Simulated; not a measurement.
# K at a quarter monolayer on different metals

How does the change of the work function by K depend on the metal face under it?

How it was computed: unnamed code, plane waves with PAW datasets (the program's set soft_2), PBE; unreconstructed slabs of 4 layers at the tabulated experimental lattice constant with the lower two held, one adsorbate in a 2×2 cell relaxed from the site named, 6×6 k-points (12×12 for the clean 1×1 cell), 18 Å of vacuum, dipole correction. The dipole per adsorbate is the change of the cell's dipole; electronegativities are Pauling's.

What came out:

```tsv
system	starting site	electronegativity, adsorbate less metal	clean (eV)	covered (eV)	change (eV)	dipole per adsorbate (D)
K/Pt(100)	hollow	−1.46	5.66	1.41	−4.25	+3.48
K/Pt(111)	fcc	−1.46	5.70	1.56	−4.14	+2.92
K/Ir(111)	fcc	−1.38	5.49	1.72	−3.76	+2.56
K/Pd(111)	fcc	−1.38	5.27	1.63	−3.64	+2.53
K/Rh(111)	fcc	−1.46	5.17	1.66	−3.51	+2.33
K/Au(111)	fcc	−1.72	5.16	1.71	−3.46	+2.70
K/Ru(0001)	fcc	−1.38	5.05	1.67	−3.38	+2.27
K/Ta(110)	hollow	−0.68	4.77	1.46	−3.30	+2.69
K/W(110)	hollow	−1.54	4.84	1.61	−3.23	+2.43
K/Ni(111)	fcc	−1.09	5.07	2.01	−3.07	+1.74
K/Ni(100)	hollow	−1.09	4.88	1.84	−3.05	+2.01
K/Mo(110)	hollow	−1.34	4.60	1.65	−2.95	+2.16
K/Nb(110)	hollow	−0.78	4.49	1.58	−2.91	+2.37
K/Co(0001)	fcc	−1.06	4.93	2.06	−2.87	+1.65
K/Ti(0001)	fcc	−0.72	4.37	1.63	−2.75	+2.19
K/Hf(0001)	fcc	−0.48	4.33	1.60	−2.73	+2.57
K/Ag(111)	fcc	−1.11	4.47	1.88	−2.59	+1.97
K/Ag(100)	hollow	−1.11	4.24	1.70	−2.54	+2.27
```

**Reading.** The change runs from −4.25 eV (K/Pt(100)) to −2.54 eV (K/Ag(100)); falls of over 0.15 eV: 18, rises: 0, in between: 0. The covered faces span 1.41 to 2.06 eV and the clean ones 4.24 to 5.70 eV; covered follows clean with a slope of −0.05, where 0 would mean that the adsorbate alone sets the work function and 1 a step that doesn't depend on the clean value; the points scatter about that line by 0.16 eV. A positive dipole has its positive end outwards. Worked for K/Pt(100): +3.48 D is +0.725 e·Å, one in 30.7 Å², and the Helmholtz step −180.95 V·Å × p/A is −4.26 eV against a change of −4.25 eV; what is left is a shift on the thin slab's other side.

What the numbers leave out: A quarter monolayer means unlike densities on unlike faces. One starting site was run; real layers may sit elsewhere, sink into the surface or rebuild it. Changes under about 0.15 eV are within the error of slabs this thin. Only Co and Ni were run with spin. The table is a selection: not every member that was run is listed.

Wall times in the study that this comes from, which may hold more runs than are used here (cutoff 420 eV), on shared hosts:

| run | level | formula | atoms | k-mesh | hardware | runs | wall time |
| --- | --- | --- | --- | --- | --- | --- | --- |
| relaxation of atoms | PBE | Pt; KPt36 | 4 to 37 | 4×4×1 to 12×12×1 | 4 threads of Intel Xeon Platinum 8259CL at 2.50GHz (Skylake/Cascade Lake) | 2 | 36 s to 14 min each |
| relaxation of atoms and DOS | PBE | KPt16; KPt8 | 17 to 18 | 6×6×1 | 4 threads of Intel Xeon Platinum 8259CL at 2.50GHz (Skylake/Cascade Lake) | 2 | 3.5 to 3.7 min each |
| relaxation of atoms | PBE | various | 4 to 37 | 4×4×1 to 12×12×1 | 4 threads of Arm Neoverse V1 | 8 | 17 s to 27 min each |
| relaxation of atoms and DOS | PBE | various | 17 | 6×6×1 | 4 threads of Arm Neoverse V1 | 6 | 2.9 to 8.6 min each |
| relaxation of atoms | PBE | various | 4 | 12×12×1 | 4 threads of Arm Neoverse V2 | 4 | 8.1 to 12 s each |
| relaxation of atoms and DOS | PBE | various | 17 | 6×6×1 | 4 threads of Arm Neoverse V2 | 4 | 2.1 to 2.6 min each |
| relaxation of atoms | PBE | Rh | 4 | 12×12×1 | 4 threads of Intel Xeon 6975P-C (Granite Rapids) | 1 | 4.3 s |
| relaxation of atoms and DOS | PBE | KRh16 | 17 | 6×6×1 | 4 threads of Intel Xeon 6975P-C (Granite Rapids) | 1 | 64 s |
| relaxation of atoms | PBE | Ru | 4 | 12×12×1 | 4 threads of AMD EPYC 7R43 (Zen 3) | 1 | 11 s |
| relaxation of atoms and DOS | PBE | KRu16 | 17 | 6×6×1 | 4 threads of AMD EPYC 7R43 (Zen 3) | 1 | 2.2 min |
| relaxation of atoms | PBE, spin-polarised | Ni | 4 | 12×12×1 | 4 threads of Arm Neoverse V2 | 1 | 23 s |
| relaxation of atoms and DOS | PBE, spin-polarised | KNi16 | 17 | 6×6×1 | 4 threads of Arm Neoverse V2 | 1 | 4.7 min |
| relaxation of atoms | PBE, spin-polarised | various | 4 to 37 | 4×4×1 to 12×12×1 | 4 threads of Arm Neoverse V1 | 4 | 36 s to 45 min each |
| relaxation of atoms and DOS | PBE, spin-polarised | KNi16; KCo16 | 17 | 6×6×1 | 4 threads of Arm Neoverse V1 | 2 | 6.3 to 8.9 min each |
| relaxation of atoms | PBE | Ti | 4 | 12×12×1 | 2 threads of Arm Neoverse N1 | 1 | 32 s |
| relaxation of atoms and DOS | PBE | KTi16 | 17 | 6×6×1 | 2 threads of Arm Neoverse N1 | 1 | 5.6 min |
| relaxation of atoms | PBE | Ag | 4 | 12×12×1 | 4 threads of AMD EPYC 9R14 (Zen 4) | 1 | 8.8 s |
| relaxation of atoms and DOS | PBE | KAg16 | 17 | 6×6×1 | 4 threads of AMD EPYC 9R14 (Zen 4) | 1 | 96 s |

[Logs are printed without paths, hosts, clocks, repeated set-up lines and the standing remarks that a program may print on its own settings, such as how far it seeks lower states.]
